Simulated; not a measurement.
**CsPbI2Br (P4/mmm): the dielectric response by several routes**

How strongly does CsPbI2Br (P4/mmm) screen? Routes: perturbation theory, a sum over states and the RPA step of G0W0.

Method: linear response on PBE, plane waves, PAW.

In doubt: the program warns that the response may not be converged on this k-mesh (step 2), which bears on dielectric and field responses.

**1. The structure**

It takes space group P4/mmm (No. 123, tetragonal). Conventional cell: a = 6.375 Å, b = 6.375 Å, c = 5.962 Å, α = 90.00°, β = 90.00°, γ = 90.00°. Nearest to Cs lie 8 I at 4.36 Å and 4 Br at 4.51 Å. Pb has 2 Br at 2.98 Å and 4 I at 3.19 Å nearest. Nearest to I lie 2 Pb at 3.19 Å and 4 Cs at 4.36 Å. Nearest to Br lie 2 Pb at 2.98 Å and 4 Cs at 4.51 Å. Farther neighbours and most contacts between anions are not listed.

The cell and positions are those that the Materials Project relaxed with its own functionals (PBE, PBE+U or r2SCAN), kept fixed. Spin-orbit coupling is left out unless a step names it.

**2. Response to a homogeneous field**

The response to a uniform field gives ε∞, a yardstick for the screening that GW builds on its mesh.

This step: dielectric response by perturbation theory, PBE, plane waves, PAW; PAW set soft_1.

input.yaml

```yaml
crystal:
  lattice:
    - [6.375296, 0.0, 0.0]
    - [0.0, 6.375296, 0.0]
    - [0.0, 0.0, 5.96222]
  atoms:
    - { symbol: Cs, position: [0.5, 0.5, 0.5] }
    - { symbol: Pb, position: [0.0, 0.0, 0.0] }
    - { symbol: I, position: [0.0, 0.5, 0.0] }
    - { symbol: I, position: [0.5, 0.0, 0.0] }
    - { symbol: Br, position: [0.0, 0.0, 0.5] }
kpoints:
  mp_grid: { grid: [4, 4, 4] }
hamiltonian:
  xc: pbe
  pseudopotentials: { kind: paw, paw: { folder: soft_1 } }
scf:
  occupations: { method: fixed }
dielectric: {}
```

Started as:

```sh
dft run input.yaml --threads 2 --pin off --max-ram 92160MiB --backend cuda --events-out ev --progress --plain --runs-dir out --devices 1 --max-vram 13GiB
```

Numbers of over 12 decimals in the logs are rounded to 6 here.

What it wrote:

```text
GPUs: using 1 of 1 available (devices: 1).
Engine: dft, x86_64-unknown-linux-gnu
Pseudopotentials: kind: paw
Pseudopotential: Cs, paw, valence charge 9, recommended cutoff 420 eV (normal), soft_1/Cs.paw
Pseudopotential: Pb, paw, valence charge 14, recommended cutoff 420 eV (normal), soft_1/Pb.paw
Pseudopotential: I, paw, valence charge 17, recommended cutoff 420 eV (normal), soft_1/I.paw
Pseudopotential: Br, paw, valence charge 7, recommended cutoff 420 eV (normal), soft_1/Br.paw
Functional definition: PBE
  parameter kappa = 0.804
  parameter beta = 0.066725
  exchange = pbe_x(kappa = kappa, mu = beta*pi^2/3)
  correlation = pbe_c(beta = beta)
device memory: the entry about to start is reckoned to put 2.8 GiB on a device that reports 59.7 GiB free (of which the cap on the GPU budget leaves the run 13.0 GiB)
GPU FFT provider: cuFFT
GPU libraries: cuBLAS 13.8.2, cuFFT 12.4.0, cuSOLVER 12.3.4
Crystal: 5 atoms, lattice volume = 242.331 Å³
Basis set: ecut = 420 eV, 4695 PW (Γ), exchange–correlation on 90×90×80 points (8 copies of the dense FFT grid, shifted against one another)
Bands: 39, of which v1, the nominal top of the filled ones, is band 32 counted from 1 (31 counted from 0)
Symmetry: 16 space group operations
k-points: 30 of 64 (irreducible under 2 space group operations, time reversal used)
Non-local potential: Cs, projectors of the file, l = 0: 3, l = 1: 2, l = 2: 2, l = 3: 2
Non-local potential: Pb, projectors of the file, l = 0: 2, l = 1: 2, l = 2: 2, l = 3: 1
Non-local potential: I, projectors of the file, l = 0: 2, l = 1: 2, l = 2: 2, l = 3: 1
Non-local potential: Br, projectors of the file, l = 0: 2, l = 1: 2, l = 2: 2
PAW form: soft (Blöchl's): semilocal exchange-correlation on the pseudo side does not see the compensation charge
PAW one-centre angular grid: Cs, 194 points (default); XC on 64 Gauss nodes
PAW one-centre angular grid: Pb, 590 points (default); XC on 64 Gauss nodes
PAW one-centre angular grid: I, 590 points (default); XC on 64 Gauss nodes
PAW one-centre angular grid: Br, 110 points (default); XC on 64 Gauss nodes
Initial density: superposition of atomic densities (chi_scale 0.1, normalization cell, long waves kept (reshape's long-wave potential 0.01 eV rms))
Initial wavefunctions: pseudopotential atomic-orbital guess
GPU buffer pool allocated for 81000 grid points (all kernels)
GPU transforms: local potential and band sums: pruned to the plane-wave sphere, on 45×45×40
Functional: x = pbe(κ = 0.804, μ = 0.219515), c = pbe(β = 0.066725)
SCF iter   1: F=—  HF=-35395.666256 eV  |F-HF|=—  |Δ(HF+E_count)|=         —  Δρ=1.90e-2  dr2=2.42e0  ethr=3.10e-3  ⟨swp⟩=5.4  Hψ=4393  notcnv=0  defer=134
preconditioner: auto → Resta (q_TF=auto, 2.185 Å⁻¹)  ε∞=3.1  [insulator: Δε(μ)=1.456 eV  Ē_g=8.991 eV  n_scr=32 (ndim 8)  ℏωp=13.1 eV  f_vac=0.067  ε∞_Penn≈3.1]
SCF iter   2: F=—  HF=-35394.877348 eV  |F-HF|=—  |Δ(HF+E_count)|=   7.89e-1  Δρ=9.73e-3  dr2=8.31e-1  ethr=3.10e-3  ⟨swp⟩=3.0  Hψ=1609  notcnv=0  defer=128
SCF iter   3: F=—  HF=-35394.503415 eV  |F-HF|=—  |Δ(HF+E_count)|=   3.74e-1  Δρ=2.65e-3  dr2=3.23e-2  ethr=1.30e-3  ⟨swp⟩=4.0  Hψ=3586  notcnv=0  defer=120
SCF iter   4: F=—  HF=-35394.493990 eV  |F-HF|=—  |Δ(HF+E_count)|=   9.43e-3  Δρ=1.16e-3  dr2=5.32e-3  ethr=5.04e-5  ⟨swp⟩=3.1  Hψ=2501  notcnv=0  defer=150
SCF iter   5: F=—  HF=-35394.494013 eV  |F-HF|=—  |Δ(HF+E_count)|=   2.32e-5  Δρ=2.43e-4  dr2=2.40e-4  ethr=8.31e-6  ⟨swp⟩=2.6  Hψ=2001  notcnv=0  defer=150
SCF iter   6: F=—  HF=-35394.494154 eV  |F-HF|=—  |Δ(HF+E_count)|=   1.41e-4  Δρ=7.72e-5  dr2=2.16e-5  ethr=3.75e-7  ⟨swp⟩=2.0  Hψ=1633  notcnv=0  defer=150
SCF iter   7: F=—  HF=-35394.494166 eV  |F-HF|=—  |Δ(HF+E_count)|=   1.18e-5  Δρ=2.10e-5  dr2=1.70e-6  ethr=3.37e-8  ⟨swp⟩=2.0  Hψ=1617  notcnv=0  defer=149
SCF iter   8: F=—  HF=-35394.494225 eV  |F-HF|=—  |Δ(HF+E_count)|=   5.93e-5  Δρ=4.71e-6  dr2=7.64e-8  ethr=2.66e-9  ⟨swp⟩=2.0  Hψ=1956  notcnv=0  defer=145
SCF iter   9: F=—  HF=-35394.494225 eV  |F-HF|=—  |Δ(HF+E_count)|=   1.12e-7  Δρ=8.62e-7  dr2=3.58e-9  ethr=1.19e-10  ⟨swp⟩=2.0  Hψ=1620  notcnv=0  defer=145
SCF iter  10: F=—  HF=-35394.494225 eV  |F-HF|=—  |Δ(HF+E_count)|=   1.10e-8  Δρ=2.11e-7  dr2=2.05e-10  ethr=5.59e-12  ⟨swp⟩=2.0  Hψ=1792  notcnv=0  defer=145
SCF iter  11: F=-35394.494225 eV  HF=-35394.494225 eV  |F-HF|=2.91e-11  |Δ(HF+E_count)|=  5.38e-10  Δρ=6.64e-8  dr2=1.30e-11  ethr=1.00e-12  ⟨swp⟩=15.2  Hψ=5830  notcnv=0
SCF 1 converged in 11 iterations: F = -35394.494225 eV  dr2 = 1.30e-11
  greatest PAW one-centre occupation: 0.999 electrons in one spin orbital (limit 2), on the I atom at site 3 (counted from 0), in its partial waves of l = 2
the response reads at least the filled bands of the reference SCF and the lowest empty band at each k-point, and that SCF's band table does not vouch for those bands. The notice of the band table in this run's record says why
device memory: the entry about to start is reckoned to put 0.1 GiB (of the 0.2 GiB reckoned in all, the device holds 0.1 GiB already) on a device that reports 60.1 GiB free (of which the cap on the GPU budget leaves the run 12.9 GiB)
device memory: the entry about to start is reckoned to put 1.8 GiB (of the 1.9 GiB reckoned in all, the device holds 0.1 GiB already) on a device that reports 60.1 GiB free (of which the cap on the GPU budget leaves the run 12.9 GiB)
DFPT response loops at Γ: preconditioner auto → Resta (q_TF=auto, 2.185 Å⁻¹)  ε∞=6.4 (no band partly filled); β = 1.00, the filter's whole step (`scf.mixing.beta` (0.50) is not read by the response loops at its default; to damp them type it under 1.00, their step now; it binds the ground state too); Broyden in place of MSR1
── the response to a field inside a basis, on 8×8×8 k-points: an SCF that follows is theirs, and a resumed run solves both again ──
device memory: the entry about to start is reckoned to put 0.5 GiB on a device that reports 54.2 GiB free (of which the cap on the GPU budget leaves the run 12.9 GiB)
GPU FFT provider: cuFFT
GPU libraries: cuBLAS 13.8.2, cuFFT 12.4.0, cuSOLVER 12.3.4
Bands: 33, of which v1, the nominal top of the filled ones, is band 32 counted from 1 (31 counted from 0)
k-points: 40
Initial density: handed on by an earlier stage of this run
Initial wavefunctions: pseudopotential atomic-orbital guess (no wavefunctions were taken with the density)
GPU buffer pool allocated for 81000 grid points (all kernels)
GPU transforms: band sums: pruned to the plane-wave sphere, on 45×45×40
Eigensolver: Dense (40 Hₖ)
SCF iter   1: F=—  HF=-35394.412930 eV  |F-HF|=—  |Δ(HF+E_count)|=         —  Δρ=4.66e-4  dr2=6.86e-4  ethr=1.00e-1
preconditioner: auto → Resta (q_TF=auto, 2.185 Å⁻¹)  ε∞=3.1  [insulator: Δε(μ)=1.739 eV  Ē_g=10.703 eV  n_scr=32 (ndim 8)  ℏωp=15.5 eV  f_vac=0.142  ε∞_Penn≈3.1]
SCF iter   2: F=—  HF=-35394.412807 eV  |F-HF|=—  |Δ(HF+E_count)|=   1.22e-4  Δρ=2.36e-4  dr2=1.58e-4  ethr=1.07e-6
SCF iter   3: F=—  HF=-35394.412775 eV  |F-HF|=—  |Δ(HF+E_count)|=   3.20e-5  Δρ=2.84e-5  dr2=2.70e-6  ethr=2.46e-7
SCF iter   4: F=—  HF=-35394.412776 eV  |F-HF|=—  |Δ(HF+E_count)|=   3.12e-7  Δρ=7.04e-6  dr2=2.31e-7  ethr=4.22e-9
SCF iter   5: F=-35394.412776 eV  HF=-35394.412776 eV  |F-HF|=8.00e-10  |Δ(HF+E_count)|=   3.08e-8  Δρ=1.24e-6  dr2=1.01e-8  ethr=3.61e-10
SCF 1 converged in 5 iterations: F = -35394.412776 eV  dr2 = 1.01e-8
device memory: the entry about to start is reckoned to put 0.1 GiB (of the 0.2 GiB reckoned in all, the device holds 0.2 GiB already) on a device that reports 56.8 GiB free (of which the cap on the GPU budget leaves the run 12.8 GiB)
device memory: the entry about to start is reckoned to put 2.6 GiB on a device that reports 55.8 GiB free (of which the cap on the GPU budget leaves the run 12.7 GiB)
DFPT response loops at Γ: preconditioner auto → Resta (q_TF=auto, 2.185 Å⁻¹)  ε∞=5.9 (no band partly filled); β = 1.00, the filter's whole step (`scf.mixing.beta` (0.50) is not read by the response loops at its default; to damp them type it under 1.00, their step now; it binds the ground state too); Broyden in place of MSR1
WARN: field response: inside a basis, on 8×8×8 points, no mesh in reach settles it: take ε∞, Z* and everything formed from them with what they may err, as stated (eps_inf_uncertainty, zstar_uncertainty_e), and compare with field_mesh: kpoints on a denser kpoints.mp_grid
SCF converged after 11 iterations
Free energy (F): -35394.494225 eV
Harris-Foulkes:  -35394.494225 eV  (|F-HF|=2.91e-11)
Internal energy: -35394.494225 eV  (E = F + TS)
E sigma→0 (E₀):  -35394.494225 eV
Fermi energy:    3.690507 eV
--- Per-component energies (eV) ---
  E_band       = -1027.019470
  E_kinetic    = 884.052310
  E_local      = -7381.477033  (includes V_loc(G=0)·N_el)
  E_nonlocal   = 610.517363
  E_hartree    = 3201.083037
  E_xc         = -798.743045
  E_vxc        = -606.918801  (∫ρ·V_xc dr)
  E_paw        = -27332.319263  (= ΣΔE_a)
  E_vpaw       = -935.354454  (= ΣTr[D̂ρ^β])
  E_aug_tail   = -0.004993  (compensation charges beyond the density's cutoff)
  E_ewald      = -4577.602600
  E_smearing   = -0.000000  (= −TS)
  E_closure    = 0.000000  (closes the sum)
  Σ components = -35394.494225   (vs F -35394.494225, Δ=0.00e0)
--- Band table (eV; the first three rows and the last of 30) ---
  k-point 0: bands = [... 28 lower, 2.3744, 2.3881, 2.4144, 2.4144, 6.8355, 7.7223, 8.1266, 8.3196, ... 3 higher]
  k-point 1: bands = [... 28 lower, 2.2603, 2.2861, 2.3720, 2.3720, 7.4549, 7.8591, 8.1637, 8.5445, ... 3 higher]
  k-point 2: bands = [... 28 lower, 2.1913, 2.3320, 2.3320, 2.5231, 6.2435, 8.5648, 8.5773, 8.8795, ... 3 higher]
  k-point 29: bands = [... 28 lower, 2.6860, 2.6860, 2.8302, 3.6905, 5.1607, 5.1607, 5.3402, 7.8631, ... 3 higher]
--- Dielectric response (ions clamped): 3 representative field directions + reference, inside a basis on a mesh of 512 k-points (Σ response iterations 15) ---
  ε∞ (high-frequency dielectric tensor):
        5.549954     0.000000     0.000000
        0.000000     5.549954     0.000000
        0.000000     0.000000     4.578555
  Born effective charges Z* (e; rows j = field, columns β = displacement):
    site 0:
         1.33151   -0.00000   -0.00000
         0.00000    1.33151    0.00000
         0.00000   -0.00000    1.39357
    site 1:
         4.67839    0.00000    0.00000
         0.00000    4.67839    0.00000
         0.00000    0.00000    4.38624
    site 2:
        -0.84132   -0.00000   -0.00000
        -0.00000   -4.40949   -0.00000
        -0.00000   -0.00000   -0.69635
    site 3:
        -4.40949   -0.00000   -0.00000
        -0.00000   -0.84132   -0.00000
        -0.00000   -0.00000   -0.69635
    site 4:
        -0.75908   -0.00000   -0.00000
         0.00000   -0.75908   -0.00000
        -0.00000   -0.00000   -4.38710
  Z* charge neutrality: 1.399e-2 e pre-enforcement
  solved inside a basis spanned on kpoints, on 8×8×8 k-points transformed towards the longest dipole, which do not settle them: ε∞ is read to err by 9.0e-2, Z* by 2.6e-1 e (field_mesh: kpoints solves on kpoints); Z* is corrected for what the basis lacks
```

Run time: 36 s. Hardware: 1 × NVIDIA H100 80GB HBM3 (shared by 6 runs) with 2 threads of AMD EPYC 7R13 (Zen 3), shared host; peak memory 2.4 GiB.

Numbers from this step:

```yaml
stated_error_of_eps_infinity: 0.09
```

One over ε∞ averages 0.19, somewhat under the quarter of exact exchange in PBE0.

High-frequency dielectric tensor:

```
5.55 0.00 0.00
0.00 5.55 0.00
0.00 0.00 4.58
```

Born effective charge (e), principal values of the symmetric part by kind of site:

```tsv
atom	atoms with these values	low	middle	high	mean
Cs1	1	1.33	1.33	1.39	1.35
Pb2	1	4.39	4.68	4.68	4.58
I3	2	-4.41	-0.84	-0.70	-1.98
Br5	1	-4.39	-0.76	-0.76	-1.97
```

In full for I3:

```
-0.84  0.00  0.00
 0.00 -4.41  0.00
 0.00  0.00 -0.70
```

**3. Independent-particle spectrum**

The independent-particle spectrum shows where the oscillator strength lies, before excitons and local fields.

This step: independent-particle optics on PBE, plane waves, PAW; PAW set soft_1.

input.yaml, as its differences from that of step 2:

```diff
@@ -18,2 +18,4 @@
   occupations: { method: fixed }
-dielectric: {}
+  n_extra_bands: 166
+output:
+  optics: { e_range: [0, 25], de: 0.1, sigma: 0.2 }
```

What it wrote:

```text
[...]
GPUs: using 1 of 1 available (devices: 1).
[...]
GPU FFT provider: cuFFT
GPU libraries: cuBLAS 13.8.2, cuFFT 12.4.0, cuSOLVER 12.3.4
Crystal: 5 atoms, lattice volume = 242.331 Å³
Basis set: ecut = 420 eV, 4695 PW (Γ)
Bands: 198, of which v1, the nominal top of the filled ones, is band 32 counted from 1 (31 counted from 0)
Symmetry: 16 space group operations
[...]
k-points: 18 of 64
[...]
GPU buffer pool allocated for 81000 grid points (all kernels)
[...]
SCF iter   1: F=—  HF=-35395.663169 eV  |F-HF|=—  |Δ(HF+E_count)|=         —  Δρ=1.88e-2  dr2=2.33e0  ethr=3.10e-3  ⟨swp⟩=4.1  Hψ=12381  notcnv=0  defer=2909
[...]
SCF iter  11: F=-35394.494324 eV  HF=-35394.494324 eV  |F-HF|=0.00e0  |Δ(HF+E_count)|=  2.33e-10  Δρ=2.00e-8  dr2=9.78e-13  ethr=1.00e-12  ⟨swp⟩=18.4  Hψ=42257  notcnv=0
SCF 1 converged in 11 iterations: F = -35394.494324 eV  dr2 = 9.78e-13
[...]
Optics k sum: 0 of 18 k-points
Optics k sum: 1 of 18 k-points
[...]
Optics k sum: 18 of 18 k-points
[...]
SCF converged after 11 iterations
Free energy (F): -35394.494324 eV
[...]
Internal energy: -35394.494324 eV  (E = F + TS)
E sigma→0 (E₀):  -35394.494324 eV
Fermi energy:    3.690525 eV
[...]
--- Band table (eV; the first three rows and the last of 18) ---
  k-point 0: bands = [... 28 lower, 2.3744, 2.3881, 2.4145, 2.4145, 6.8356, 7.7225, 8.1269, 8.3196, ... 162 higher]
  k-point 1: bands = [... 28 lower, 2.2603, 2.2861, 2.3720, 2.3720, 7.4550, 7.8591, 8.1639, 8.5445, ... 162 higher]
  k-point 2: bands = [... 28 lower, 2.1913, 2.3320, 2.3320, 2.5232, 6.2435, 8.5649, 8.5774, 8.8795, ... 162 higher]
  k-point 17: bands = [... 28 lower, 2.6860, 2.6860, 2.8302, 3.6905, 5.1607, 5.1607, 5.3402, 7.8631, ... 162 higher]
```

Elapsed: 47 s, on 1 × NVIDIA H100 80GB HBM3 (shared by 6 runs) with 2 threads; peak memory 2.5 GiB; 80 s of CPU time.

Numbers from this step:

- ε∞ without local fields (xx, yy, zz): 6.041, 6.041, 5.028
- electrons in the f-sum (xx, yy, zz): 63.94, 63.94, 63.95
- bands in the explicit sum (the static value is completed to all bands): 198

The sum gives ε∞ = 6.04 and 5.03 without local fields.

The ε₂ has structure finer than the step of the table below, so its rows give means over 0.5 eV, whole bins alone (the curve runs from 0 to 25 eV). Peaks (eV: height): xx=yy 3.10: 8.94, 6.40: 4.60, 8.70: 3.36, 13.80: 2.61; zz 3.70: 6.63, 6.50: 6.14, 9.10: 3.40, 13.40: 2.27.

Independent particles, no local fields, Gaussian width 0.2 eV. Table of ε₂ by photon energy; means over each step:

```tsv
photon energy (eV)	xx=yy	zz
0.5	0	0
1.0	0.00482	9.9e-5
1.5	0.490	0.0940
2.0	2.41	0.795
2.5	6.25	2.37
3.0	8.48	3.89
3.5	6.26	5.60
4.0	3.34	5.17
4.5	2.27	2.91
5.0	2.07	2.43
5.5	2.21	2.41
6.0	3.33	3.63
6.5	4.19	5.53
7.0	2.80	3.19
7.5	2.23	2.21
8.0	2.38	2.14
8.5	3.00	3.04
9.0	2.52	3.36
9.5	1.86	2.73
10.0	2.03	2.25
10.5	1.52	1.82
11.0	1.22	1.26
11.5	1.26	1.14
12.0	1.28	1.21
12.5	1.42	1.42
13.0	1.76	1.68
13.5	2.41	2.08
14.0	2.23	1.77
14.5	1.36	1.46
15.0	0.908	0.955
15.5	0.875	0.902
16.0	0.710	0.638
16.5	0.575	0.512
17.0	0.473	0.449
17.5	0.407	0.374
18.0	0.368	0.339
18.5	0.474	0.437
19.0	0.529	0.493
19.5	0.430	0.440
20.0	0.342	0.342
20.5	0.310	0.299
21.0	0.319	0.274
21.5	0.326	0.296
22.0	0.250	0.250
22.5	0.165	0.185
23.0	0.109	0.136
23.5	0.106	0.118
24.0	0.111	0.118
24.5	0.121	0.124
```

The loss function has structure finer than the step of the table below, so its rows give means over 1 eV, whole bins alone (the curve runs from 0 to 25 eV). Peaks (eV: height): xx=yy 10.9: 0.748, 17.0: 2.04, 19.5: 1.59; zz 11.2: 0.950, 17.1: 2.11, 19.7: 1.52.

Independent particles, no local fields, Gaussian width 0.2 eV. Table of loss function by photon energy; means over each step:

```tsv
photon energy (eV)	xx=yy	zz
1	7.6e-4	9.4e-5
2	0.0274	0.0176
3	0.0960	0.0686
4	0.285	0.180
5	0.253	0.206
6	0.170	0.135
7	0.331	0.306
8	0.321	0.322
9	0.403	0.292
10	0.521	0.456
11	0.671	0.742
12	0.538	0.623
13	0.403	0.465
14	0.450	0.550
15	0.969	0.931
16	1.40	1.51
17	1.93	2.03
18	1.43	1.44
19	1.30	1.23
20	1.40	1.39
21	1.07	1.02
22	1.10	0.953
23	0.452	0.512
24	0.288	0.313
```

(Part 1 of 2 ends here.)

[Paths, hosts, dates, memory and timing lines, banners, echoed tables and standing remarks are left out of the program output.]

[Logs are printed without paths, hosts, clocks, repeated set-up lines and the standing remarks that a program may print on its own settings, such as how far it seeks lower states.]

[Runs of the session that timed out or met a known fault of the program may be left out.]

[Cells called generated may have been cut or substituted from an entry of the Crystallography Open Database or the Materials Project.]

[Hosts, paths, dates, database ids (printed as entryN), source tags and the programs' standing remarks are cut or masked in the printed files.]
